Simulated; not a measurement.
# Si_i (6-fold void) (+2) in a 54-atom cell of SiC (F-43m)

How does the lattice of SiC (F-43m) respond to Si_i (6-fold void) at charge +2, and which states lie at the filling edge? The model is a cell of 54 host atoms with 1 Si put in.

Main program and level: unnamed code; plane-wave PAW DFT, r2SCAN; relaxation and single points of a defect supercell at fixed charge in a uniform background.

### 1. Set-up

The cell holds 55 atoms: 28 Si and 27 C. Cell: a = 9.242 Å, b = 9.242 Å, c = 9.242 Å, α = 60.0°, β = 60.0°, γ = 60.0°. It derives from SiC (space group F-43m). Nearest the centre at fractional (0.208, 0.208, 0.708): Si55 at 0.00 Å, C6 at 1.81 Å, Si23 at 1.81 Å, Si11 at 1.81 Å, C24 at 1.81 Å, C12 at 1.81 Å, Si29 at 1.81 Å, C22 at 2.83 Å. The cell carries charge +2.

Coordinates:

```xyz
55
Lattice="0.0000 6.5349 6.5349 6.5349 0.0000 6.5349 6.5349 6.5349 0.0000" Properties=species:S:1:pos:R:3 pbc="T T T"
Si    0.0000    0.0000    0.0000
C     1.0891    1.0891    1.0891
Si    2.1783    2.1783    0.0000
C     3.2674    3.2674    1.0891
Si    4.3566    4.3566    0.0000
C     5.4457    5.4457    1.0891
Si    2.1783    0.0000    2.1783
C     3.2674    1.0891    3.2674
Si    4.3566    2.1783    2.1783
C     5.4457    3.2674    3.2674
Si    6.5349    4.3566    2.1783
C     7.6240    5.4457    3.2674
Si    4.3566    0.0000    4.3566
C     5.4457    1.0891    5.4457
Si    6.5349    2.1783    4.3566
C     7.6240    3.2674    5.4457
Si    8.7132    4.3566    4.3566
C     9.8023    5.4457    5.4457
Si    0.0000    2.1783    2.1783
C     1.0891    3.2674    3.2674
Si    2.1783    4.3566    2.1783
C     3.2674    5.4457    3.2674
Si    4.3566    6.5349    2.1783
C     5.4457    7.6240    3.2674
Si    2.1783    2.1783    4.3566
C     3.2674    3.2674    5.4457
Si    4.3566    4.3566    4.3566
C     5.4457    5.4457    5.4457
Si    6.5349    6.5349    4.3566
C     7.6240    7.6240    5.4457
Si    4.3566    2.1783    6.5349
C     5.4457    3.2674    7.6240
Si    6.5349    4.3566    6.5349
C     7.6240    5.4457    7.6240
Si    8.7132    6.5349    6.5349
C     9.8023    7.6240    7.6240
Si    0.0000    4.3566    4.3566
C     1.0891    5.4457    5.4457
Si    2.1783    6.5349    4.3566
C     3.2674    7.6240    5.4457
Si    4.3566    8.7132    4.3566
C     5.4457    9.8023    5.4457
Si    2.1783    4.3566    6.5349
C     3.2674    5.4457    7.6240
Si    4.3566    6.5349    6.5349
C     5.4457    7.6240    7.6240
Si    6.5349    8.7132    6.5349
C     7.6240    9.8023    7.6240
Si    4.3566    4.3566    8.7132
C     5.4457    5.4457    9.8023
Si    6.5349    6.5349    8.7132
C     7.6240    7.6240    9.8023
Si    8.7132    8.7132    8.7132
C     9.8023    9.8023    9.8023
Si    5.9903    5.9903    2.7229
```

Screening for the image-charge correction: ε∞ = 7.06, ε0 = 10.43, computed on the host (DFPT, PBEsol, on the r2SCAN cell), and a cell off the functional's own equilibrium shifts the ionic part.

The cell's shortest repeat is 9.2 Å.

The total moment is held at 2 μB.

### 2. Relaxation, r2SCAN

Random displacements of about 0.05 Å break the site symmetry at the start, so that the relaxation can reach a distorted minimum if there is one. Forces are taken on a 2×2×2 shifted mesh. The cell holds 2 electrons fewer than the neutral one, with a uniform background that keeps it neutral on the whole. The moment is locked at 2 μB to get this spin state; other moments, where tried, are runs of their own.

qp2_M2.relax/input.yaml

```yaml
crystal:
  lattice:
    - [0.0, 2.17829624, 2.17829624]
    - [2.17829624, 0.0, 2.17829624]
    - [2.17829624, 2.17829624, 0.0]
  atoms:
    - { symbol: Si, position: [0.0, 0.0, 0.0] }
    - { symbol: C, position: [0.25, 0.25, 0.25] }
  supercell: [3, 3, 3]
  defects:
    - { interstitial: { symbol: Si, position: [0.208333, 0.208333, 0.708333] } }
total_charge: 2
basis:
  ecutwfc: 500
  xc_grid: 2
hamiltonian:
  xc: r2scan
  pseudopotentials: { kind: paw, paw: { folder: soft_1 } }
kpoints:
  mp_grid: { grid: [2, 2, 2], shift: [0.5, 0.5, 0.5] }
magnetization:
  spin_polarized: true
  initial_magnetization: 2
  spin_locking: { lock_magnetization: hard }
scf:
  occupations: { method: fixed }
  max_iter: 80
output:
  forces: true
  charged_corrections: { epsilon: 7.06, static_epsilon: 10.43 }
relax:
  f_tol: 0.02
  max_steps: 80
  random_displacement: { amplitude: 0.05, seed: 3419 }
checkpoint:
  write: "../qp2_M2.relax.run"
  compress: false
  write_wavefunctions: true
  write_every: 100000
```

Command:

```bash
dft run input.yaml --threads 4 --pin off --max-ram 7536MiB --backend cpu --events-out ev --progress --plain --runs-dir out
```

Numbers of over 12 decimals in the logs are rounded to 6 here.

What it wrote:

```text
[... repeated set-up lines and file paths are left out, and long positions are rounded to six places ...]
Warning: This run holds its total moment fixed (magnetization.spin_locking.lock_magnetization: hard) and mixes its density by anderson or broyden (scf.mixing.algorithm, typed or taken by auto). [...]
Engine: dft, x86_64-unknown-linux-gnu
Pseudopotentials: kind: paw
Pseudopotential: Si, paw, valence charge 4, recommended cutoff 500 eV (meta_gga), soft_1/Si.paw
Pseudopotential: C, paw, valence charge 4, recommended cutoff 500 eV (meta_gga), soft_1/C.paw
Functional definition: r2SCAN
  parameter k0 = 0.174
  parameter k1 = 0.065
  parameter a1 = 4.9479
  exchange = r2scan_x(k0 = k0, k1 = k1, a1 = a1)
  correlation = r2scan_c
Crystal: 55 atoms, lattice volume = 558.142 Å³
Basis set: ecut = 500 eV, 14163 PW (Γ), exchange–correlation on 144×144×144 points (8 copies of the dense FFT grid, shifted against one another)
Bands: 165, of which v1, the nominal top of the filled ones, is band 109 counted from 1 (108 counted from 0)
Symmetry: 1 space group operations
k-points: 4 of 8 (time reversal used)
Non-local potential: Si, projectors of the file, l = 0: 2, l = 1: 2, l = 2: 1
Non-local potential: C, projectors of the file, l = 0: 2, l = 1: 2, l = 2: 1
PAW form: soft (Blöchl's): semilocal exchange-correlation on the pseudo side does not see the compensation charge
PAW frozen core: Si, regenerated for the run's functional (the file was generated under x = pbe(κ = 0.804, μ = 0.219515), c = pbe(β = 0.066725))
PAW frozen core: C, regenerated for the run's functional (the file was generated under x = pbe(κ = 0.804, μ = 0.219515), c = pbe(β = 0.066725))
PAW one-centre angular grid: Si, 302 points (default); XC on 160 Gauss nodes
PAW one-centre angular grid: C, 302 points (default); XC on 219 of its mesh's 2255 points in the sphere
Initial density: superposition of atomic densities (chi_scale 0.1, normalization cell)
Starting moments: Σ|m| = 2 μB on 55 of 55 sites
Initial wavefunctions: pseudopotential atomic-orbital guess
Functional: x = r2scan, c = r2scan; τ floored in thin density (d = 2e-4 eV/Å³)
SCF iter   1: F=—  HF=-24744.750142 eV  |F-HF|=—  |Δ(HF+E_count)|=         —  Δρ=7.43e-2 (↑7.43e-2 ↓7.39e-2)  dr2=1.52e2  dr2_τ=3.84e0  dr2_m=2.43e-1  M=2.000 μB ∫|m|=2.001 μB  β_m=1.20  ethr=3.10e-3  ⟨swp⟩=5.2  Hψ=4632  notcnv=0  defer=420
preconditioner: auto → Resta (q_TF=auto, 2.333 Å⁻¹)  ε∞=3.9  [insulator: Δε(μ)=0.028 eV  Ē_g=13.724 eV  n_scr=112 (ndim 8)  ℏωp=23.2 eV  f_vac=0.000  ε∞_Penn≈3.9]
spin=Collinear: Resta preconditioning applied to the charge; magnetization (m = ρ↑ − ρ↓) channel mixes plain (no charge-response kernel on spin).
SCF iter   2: F=—  HF=-24714.920125 eV  |F-HF|=—  |Δ(HF+E_count)|=    2.98e1  Δρ=4.33e-2 (↑4.33e-2 ↓4.33e-2)  dr2=5.11e1  dr2_τ=2.03e-1  dr2_m=7.36e-3  M=2.000 μB ∫|m|=2.098 μB  β_m=1.20  ethr=3.10e-3  ⟨swp⟩=3.0  Hψ=2340  notcnv=0  defer=427  κ⁻¹=1.0e0(r=1)
SCF iter   3: F=—  HF=-24704.666646 eV  |F-HF|=—  |Δ(HF+E_count)|=    1.03e1  Δρ=1.63e-2 (↑1.59e-2 ↓1.63e-2)  dr2=4.08e0  dr2_τ=2.00e-2  dr2_m=2.21e-2  M=2.000 μB ∫|m|=2.154 μB  β_m=1.20  ethr=3.10e-3  ⟨swp⟩=3.0  Hψ=2115  notcnv=0  defer=419  κ⁻¹=6.3e-2(r=2)
SCF iter   4: F=—  HF=-24705.179076 eV  |F-HF|=—  |Δ(HF+E_count)|=   5.12e-1  Δρ=1.09e-2 (↑1.09e-2 ↓1.06e-2)  dr2=1.49e0  dr2_τ=8.25e-3  dr2_m=1.20e-2  M=2.000 μB ∫|m|=2.094 μB  β_m=1.20  ethr=1.87e-3  ⟨swp⟩=3.9  Hψ=2038  notcnv=0  defer=429  κ⁻¹=4.6e-3(r=3)
SCF iter   5: F=—  HF=-24705.351947 eV  |F-HF|=—  |Δ(HF+E_count)|=   1.73e-1  Δρ=3.78e-3 (↑3.03e-3 ↓3.78e-3)  dr2=1.76e-1  dr2_τ=1.56e-3  dr2_m=7.49e-3  M=2.000 μB ∫|m|=2.067 μB  β_m=1.20  ethr=6.82e-4  ⟨swp⟩=4.5  Hψ=1941  notcnv=0  defer=431  κ⁻¹=1.2e-3(r=4)
SCF iter   6: F=—  HF=-24705.400633 eV  |F-HF|=—  |Δ(HF+E_count)|=   4.87e-2  Δρ=1.29e-3 (↑1.29e-3 ↓1.15e-3)  dr2=2.46e-2  dr2_τ=3.05e-4  dr2_m=3.43e-3  M=2.000 μB ∫|m|=2.072 μB  β_m=1.20  ethr=8.10e-5  ⟨swp⟩=3.5  Hψ=1951  notcnv=0  defer=432  κ⁻¹=2.7e-4(r=5)
SCF iter   7: F=—  HF=-24705.412323 eV  |F-HF|=—  |Δ(HF+E_count)|=   1.17e-2  Δρ=1.04e-3 (↑1.04e-3 ↓7.13e-4)  dr2=1.47e-2  dr2_τ=1.31e-4  dr2_m=1.62e-3  M=2.000 μB ∫|m|=2.073 μB  β_m=1.20  ethr=1.13e-5  ⟨swp⟩=3.8  Hψ=2010  notcnv=0  defer=432  κ⁻¹=4.4e-5(r=6)
SCF iter   8: F=—  HF=-24705.416435 eV  |F-HF|=—  |Δ(HF+E_count)|=   4.11e-3  Δρ=3.92e-4 (↑3.92e-4 ↓3.73e-4)  dr2=2.38e-3  dr2_τ=1.82e-5  dr2_m=5.30e-5  M=2.000 μB ∫|m|=2.074 μB  β_m=1.20  ethr=6.75e-6  ⟨swp⟩=4.0  Hψ=2253  notcnv=0  defer=432  κ⁻¹=1.1e-5(r=7)
SCF iter   9: F=—  HF=-24705.416703 eV  |F-HF|=—  |Δ(HF+E_count)|=   2.68e-4  Δρ=2.08e-4 (↑1.93e-4 ↓2.08e-4)  dr2=5.25e-4  dr2_τ=4.83e-6  dr2_m=2.67e-5  M=2.000 μB ∫|m|=2.074 μB  β_m=1.20  ethr=1.09e-6  ⟨swp⟩=2.9  Hψ=2123  notcnv=0  defer=432  κ⁻¹=3.1e-6(r=8)
SCF iter  10: F=—  HF=-24705.416925 eV  |F-HF|=—  |Δ(HF+E_count)|=   2.22e-4  Δρ=1.17e-4 (↑1.17e-4 ↓1.15e-4)  dr2=1.76e-4  dr2_τ=1.26e-6  dr2_m=5.43e-6  M=2.000 μB ∫|m|=2.074 μB  β_m=1.20  ethr=2.41e-7  ⟨swp⟩=2.1  Hψ=1805  notcnv=0  defer=432  κ⁻¹=1.7e-6(r=8)
SCF iter  11: F=—  HF=-24705.416999 eV  |F-HF|=—  |Δ(HF+E_count)|=   7.38e-5  Δρ=4.38e-5 (↑4.38e-5 ↓4.01e-5)  dr2=2.63e-5  dr2_τ=1.84e-7  dr2_m=1.43e-6  M=2.000 μB ∫|m|=2.074 μB  β_m=1.20  ethr=8.08e-8  ⟨swp⟩=2.1  Hψ=1764  notcnv=0  defer=432  κ⁻¹=9.2e-6(r=8)
SCF iter  12: F=—  HF=-24705.417012 eV  |F-HF|=—  |Δ(HF+E_count)|=   1.28e-5  Δρ=1.32e-5 (↑1.32e-5 ↓1.32e-5)  dr2=3.14e-6  dr2_τ=1.48e-8  dr2_m=1.30e-7  M=2.000 μB ∫|m|=2.074 μB  β_m=1.20  ethr=4.59e-9  ⟨swp⟩=4.9  Hψ=4064  notcnv=0  κ⁻¹=3.4e-6(r=8)
SCF iter  13: F=-24705.417012 eV  HF=-24705.417013 eV  |F-HF|=1.06e-7  |Δ(HF+E_count)|=   7.07e-7  Δρ=6.50e-6 (↑6.39e-6 ↓6.50e-6)  dr2=7.71e-7  dr2_τ=3.21e-9  dr2_m=1.15e-8  M=2.000 μB ∫|m|=2.074 μB  ethr=1.44e-9  ⟨swp⟩=4.0  Hψ=3438  notcnv=0
SCF 1 converged in 13 iterations: F = -24705.417012 eV  dr2 = 7.71e-7
  greatest PAW one-centre occupation: 0.787 electrons in one spin orbital (limit 2), on the Si atom at site 54 (counted from 0), in its partial waves of l = 0
relax step   1: F+E_penalty+E_count = -24705.41701245 eV  Δ(F+E_penalty+E_count) = +0.000e0 eV  max|allowed force component| = 2.234e1 eV/Å  Δτ_max = 0.0000 Å  (13 SCF iters, dr2 threshold 1.00e-5 eV, accepted)
[... the SCF cycles and remarks between the steps are left out from here to the last step ...]
relax step   2: F+E_penalty+E_count = -24714.34261107 eV  Δ(F+E_penalty+E_count) = -8.926e0 eV  max|allowed force component| = 8.694e0 eV/Å  Δτ_max = 0.1992 Å  (8 SCF iters, dr2 threshold 1.00e-4 eV, accepted)
[...]
SCF iter   4: F=—  HF=-24718.690679 eV  |F-HF|=—  |Δ(HF+E_count)|=   2.06e-4  Δρ=1.15e-4 (↑9.99e-5 ↓1.15e-4)  dr2=2.12e-4  dr2_τ=6.51e-7  dr2_m=2.56e-6  M=2.000 μB ∫|m|=2.039 μB  β_m=1.20  ethr=8.59e-7  ⟨swp⟩=2.0  Hψ=1765  notcnv=0  defer=430  κ⁻¹=8.5e-3(r=3)
SCF iter   5: F=—  HF=-24718.690702 eV  |F-HF|=—  |Δ(HF+E_count)|=   2.30e-5  Δρ=5.03e-5 (↑5.03e-5 ↓4.60e-5)  dr2=3.44e-5  dr2_τ=1.46e-7  dr2_m=7.44e-7  M=2.000 μB ∫|m|=2.039 μB  β_m=1.20  ethr=9.74e-8  ⟨swp⟩=2.2  Hψ=1789  notcnv=0  defer=408  κ⁻¹=1.9e-3(r=4)
SCF iter   6: F=—  HF=-24718.690510 eV  |F-HF|=—  |Δ(HF+E_count)|=   1.92e-4  Δρ=2.12e-5 (↑2.12e-5 ↓1.98e-5)  dr2=6.00e-6  dr2_τ=3.10e-8  dr2_m=2.46e-7  M=2.000 μB ∫|m|=2.039 μB  β_m=1.20  ethr=1.58e-8  ⟨swp⟩=2.0  Hψ=1719  notcnv=0  defer=404  κ⁻¹=4.3e-4(r=5)
SCF iter   7: F=—  HF=-24718.690513 eV  |F-HF|=—  |Δ(HF+E_count)|=   3.21e-6  Δρ=1.31e-5 (↑1.31e-5 ↓1.21e-5)  dr2=2.93e-6  dr2_τ=1.08e-8  dr2_m=2.93e-8  M=2.000 μB ∫|m|=2.039 μB  β_m=1.20  ethr=2.75e-9  ⟨swp⟩=2.2  Hψ=1723  notcnv=0  defer=404  κ⁻¹=7.9e-5(r=6)
SCF iter   8: F=—  HF=-24718.690514 eV  |F-HF|=—  |Δ(HF+E_count)|=   1.31e-6  Δρ=3.79e-6 (↑3.78e-6 ↓3.79e-6)  dr2=2.45e-7  dr2_τ=1.16e-9  dr2_m=4.59e-9  M=2.000 μB ∫|m|=2.039 μB  β_m=1.20  ethr=1.34e-9  ⟨swp⟩=2.0  Hψ=1782  notcnv=0  defer=404  κ⁻¹=6.7e-6(r=7)
SCF iter   9: F=—  HF=-24718.690514 eV  |F-HF|=—  |Δ(HF+E_count)|=   1.46e-7  Δρ=2.06e-6 (↑2.06e-6 ↓2.03e-6)  dr2=7.10e-8  dr2_τ=2.44e-10  dr2_m=5.12e-10  M=2.000 μB ∫|m|=2.039 μB  β_m=1.20  ethr=4.59e-11  ⟨swp⟩=4.5  Hψ=3813  notcnv=0  κ⁻¹=2.6e-6(r=8)
SCF iter  10: F=—  HF=-24718.690514 eV  |F-HF|=—  |Δ(HF+E_count)|=   4.22e-8  Δρ=9.20e-7 (↑9.14e-7 ↓9.20e-7)  dr2=1.19e-8  dr2_τ=7.66e-11  dr2_m=5.34e-10  M=2.000 μB ∫|m|=2.039 μB  β_m=1.20  ethr=3.26e-11  ⟨swp⟩=3.8  Hψ=3421  notcnv=0  κ⁻¹=1.5e-6(r=8)
SCF iter  11: F=-24718.690514 eV  HF=-24718.690514 eV  |F-HF|=4.69e-10  |Δ(HF+E_count)|=   9.63e-9  Δρ=4.16e-7 (↑4.16e-7 ↓4.04e-7)  dr2=3.01e-9  dr2_τ=1.18e-11  dr2_m=8.30e-11  M=2.000 μB ∫|m|=2.039 μB  ethr=5.46e-12  ⟨swp⟩=3.5  Hψ=3062  notcnv=0
SCF 12 converged in 11 iterations: F = -24718.690514 eV  dr2 = 3.01e-9
relax step  12: F+E_penalty+E_count = -24718.69051433 eV  Δ(F+E_penalty+E_count) = -2.551e-3 eV  max|allowed force component| = 1.926e-2 eV/Å  Δτ_max = 0.0088 Å  (11 SCF iters, accepted)
NSCF: frozen V_eff on 4 k-points
the band table was solved once a step of the walk had ended and its energy, with any forces and stress, was formed, with the checks that follow a solve (7878 applications of the Hamiltonian). They found nothing against the state; [...]
iter 1 solved again at ethr=1.39e-12 eV; its pass at ethr=3.10e-3 eV (dr2=3.02e-9 eV) is discarded
SCF iter   1: F=—  HF=-24718.690514 eV  |F-HF|=—  |Δ(HF+E_count)|=         —  Δρ=4.16e-7 (↑4.16e-7 ↓4.05e-7)  dr2=3.01e-9  dr2_τ=1.18e-11  dr2_m=8.35e-11  M=2.000 μB ∫|m|=2.039 μB  β_m=1.20  ethr=1.39e-12  ⟨swp⟩=2.1  Hψ=4415  notcnv=0
SCF iter   2: F=-24718.690514 eV  HF=-24718.690514 eV  |F-HF|=3.64e-10  |Δ(HF+E_count)|=  6.84e-10  Δρ=3.09e-7 (↑3.09e-7 ↓2.97e-7)  dr2=1.90e-9  dr2_τ=5.47e-12  dr2_m=7.77e-12  M=2.000 μB ∫|m|=2.039 μB  ethr=1.38e-12  ⟨swp⟩=2.5  Hψ=2183  notcnv=0
SCF 13 converged in 2 iterations: F = -24718.690514 eV  dr2 = 1.90e-9
NSCF: frozen V_eff on 4 k-points
the band table was solved once a step of the walk had ended and its energy, with any forces and stress, was formed, with the checks that follow a solve (4931 applications of the Hamiltonian). They found nothing against the state; [...]
SCF converged after 2 iterations
Stability not checked: this state was not tested for a lower state beside it, because the mixer in use, unlike msr1, does not test its closes by its own steps (another_mixer; see scf.mixing.algorithm and scf.lower_state_search)
Magnetization: 2.0000 μB (110.0000 up, 108.0000 down)
Absolute magnetization: 2.0428 μB (∫|ρ↑−ρ↓|, with the PAW one-centre terms)
Spin contamination: 0.0048 ħ² per cell (⟨S²⟩ above its minimum at these occupations)
Per-site moments (μB) at R_I (Å): [(0.014387, 0.749867), (0.012528, 0.758774), (0.013567, 0.773818), [... 52 left out ...]
Free energy (F): -24718.690514 eV
Harris-Foulkes:  -24718.690514 eV  (|F-HF|=3.64e-10)
Internal energy: -24718.690514 eV  (E = F + TS)
E sigma→0 (E₀):  -24718.690514 eV
Fermi energy:    12.079922 (↑ 12.484112, ↓ 9.495298) eV
--- Per-component energies (eV) ---
  E_band       = 736.512421
  E_kinetic    = 3646.961042
  E_local      = -2548.914105  (includes V_loc(G=0)·N_el)
  E_nonlocal   = 1203.121928
  E_hartree    = 877.464232
  E_xc         = -2778.888222
  E_vxc        = -3215.420640  (∫ρ·V_xc dr)
  E_paw        = -17255.143519  (= ΣΔE_a)
  E_vpaw       = -253.932399  (= ΣTr[D̂ρ^β])
  E_aug_tail   = 0.000408  (compensation charges beyond the density's cutoff)
  E_vtau       = 149.767793  (kinetic-family band-sum trace: ∫τ·v_τ [+ j·A + Jᵃ·Aᵃ] dr)
  E_ewald      = -7860.483257
  E_core_change = -2.809022  (= ΣΔE_core)
  E_smearing   = -0.000000  (= −TS)
  E_closure    = 0.000000  (closes the sum)
  E_deformation_potential = 37.057243  (in the stress; not in F)
  Σ components = -24718.690514   (vs F -24718.690514, Δ=0.00e0)
--- Forces (eV/Å), atoms counted from 1 ---
  atom   1  Si    -0.00030318     0.00155746     0.00861297
  atom   2  C     -0.01156445    -0.01122789    -0.00976052
  [... 3 atoms left out ...]
  atom   6  C      0.00122354     0.00240271    -0.01166990
  [... 3 atoms left out ...]
  atom  10  C      0.00263617    -0.00941923     0.00245739
  atom  11  Si    -0.01266037    -0.00005307     0.00278384
  atom  12  C     -0.00023688     0.00420611     0.00464199
  [... 9 atoms left out ...]
  atom  22  C     -0.00881273     0.00301334     0.00282995
  atom  23  Si     0.00103738    -0.01005952     0.00275960
  atom  24  C      0.00283647     0.00121347     0.00272734
  [... 4 atoms left out ...]
  atom  29  Si    -0.01158582    -0.01107506     0.01806109
  [... 25 atoms left out ...]
  atom  55  Si     0.00240749    -0.00508984     0.00987708
  max |Σ_I F_I| component: 5.38e-3 eV/Å
--- Charged-cell corrections in eV (Makov–Payne, q = +2.000 e, ε = 10.430) ---
  F (periodic)     = -24718.690514  (uncorrected; the corrections below are reported, never added to it)
  E_corr1          = +0.968625  (monopole, q²α_M/2εL)
  F Makov-Payne    = -24717.721890  (F + E_corr1; no measured alignment; for a localised charge, not one spread in a band: unchecked)
  no potential alignment in this run, which stands beside a crystal: run the host's input off dft write-host-input, and read the two finished runs by dft place-levels (neither reads a slab, a wire or a sheet, whose cell leaves a vacuum)
--- Band table (eV; the first three rows and the last of 8) ---
  k-point 0 ↑: bands = ["-7.4853", "-5.9422", "-5.1750", "-4.9977", [... 157 left out ...] "18.3939", "18.5362", "18.5870", "18.7033"]
  k-point 1 ↑: bands = ["-7.4246", "-5.9314", "-5.5544", "-5.2186", [... 157 left out ...] "18.2290", "18.2734", "18.3487", "18.5303"]
  [... further k-points left out ...]
--- Relaxed structure (12 steps of the walk, 10 accepted, 0 SCFs on fresh bases) ---
  F+E_penalty+E_count = -24718.69051433 eV   max|allowed force component| = 1.926e-2 eV/Å
  atoms:
    - { symbol: Si, position: [-0.014137, -0.013879, 0.013553] }
    - { symbol: C, position: [0.084638, 0.085019, 0.076175] }
    [... 3 atoms left out ...]
    - { symbol: C, position: [0.086302, 0.086596, 0.751452] }
    [... 3 atoms left out ...]
    - { symbol: C, position: [0.084732, 0.418739, 0.411025] }
    - { symbol: Si, position: [-0.013888, 0.349080, 0.651025] }
    - { symbol: C, position: [0.083953, 0.412608, 0.749704] }
    [... 9 atoms left out ...]
    - { symbol: C, position: [0.418481, 0.084947, 0.411051] }
    - { symbol: Si, position: [0.348847, -0.013624, 0.651064] }
    - { symbol: C, position: [0.412562, 0.084207, 0.749612] }
    [... 4 atoms left out ...]
    - { symbol: Si, position: [0.347480, 0.347445, 0.652300] }
    [... 25 atoms left out ...]
    - { symbol: Si, position: [0.168660, 0.168671, 0.832467] }
```

The job ended after 4.8 min (4 threads of Intel Xeon Gold 6455B (Sapphire Rapids), shared host; peak memory 3.3 GiB; 18 min of CPU time).

Relaxation path:

| step | energy less that of the first step (eV) | largest force component (eV/Å) |
| --- | --- | --- |
| 1 | 0.0000 | 22.3372 |
| 2 | -8.9256 | 8.6936 |
| 3 | -11.6232 | 1.4733 |
| 4 | -12.1335 | 1.2723 |
| 5 | -12.5705 | 0.8872 |
| 6 | -13.0097 | 0.6427 |
| 7 | -13.1701 | 1.0245 |
| 8 | -13.2530 | 0.2527 |
| 9 | -13.1839 | 0.8331 |
| 10 | -13.2710 | 0.1365 |
| 11 | -13.2438 | 0.7691 |
| 12 | -13.2735 | 0.0193 |

Relaxation steps 9, 11 were tried and not accepted.

The atoms that moved most (Å, from the sites as typed, ahead of the random displacement, the mean shift of all atoms taken out):

| atom | dx | dy | dz | length |
| --- | --- | --- | --- | --- |
| Si55 | 0.547 | 0.549 | -0.515 | 0.930 |
| Si11 | -0.004 | -0.196 | 0.015 | 0.197 |
| Si23 | -0.196 | -0.004 | 0.016 | 0.197 |
| Si29 | -0.007 | -0.005 | 0.188 | 0.188 |
| Si1 | -0.007 | -0.007 | -0.180 | 0.180 |
| Si7 | 0.173 | -0.010 | 0.019 | 0.174 |
| Si19 | -0.010 | 0.172 | 0.019 | 0.174 |
| C2 | -0.041 | -0.042 | 0.023 | 0.063 |

The largest force component ends at 0.0193 eV/Å, within the tolerance of 0.02 eV/Å. The energy fell by 13.27 eV, counted from the randomly displaced start.

Neighbours of Si55 at the end:

| atom | distance (Å) |
| --- | --- |
| C2 | 1.839 |
| C24 | 1.841 |
| C12 | 1.841 |
| C6 | 1.852 |
| Si29 | 2.337 |
| Si19 | 2.347 |
| Si7 | 2.349 |
| Si23 | 2.377 |
| Si11 | 2.379 |
| Si1 | 2.388 |

Among the atoms that came to bonding distance: Si1–Si55 2.39 Å (from 2.83); C2–Si55 1.84 Å (from 2.83); Si7–Si55 2.35 Å (from 2.83).

(Continued in part 2 of 2.)

[Logs are printed without paths, hosts, clocks, repeated set-up lines and the standing remarks that a program may print on its own settings, such as how far it seeks lower states.]

[Hosts, paths, dates, database ids (printed as entryN), source tags and the programs' standing remarks are cut or masked in the printed files.]

[A defect's name tells the site on which it was built; relaxed atoms can leave that site.]

[For some hosts the program warned that the k-mesh of the response run may be too coarse for force constants and the static dielectric constant; such warnings are not shown here.]
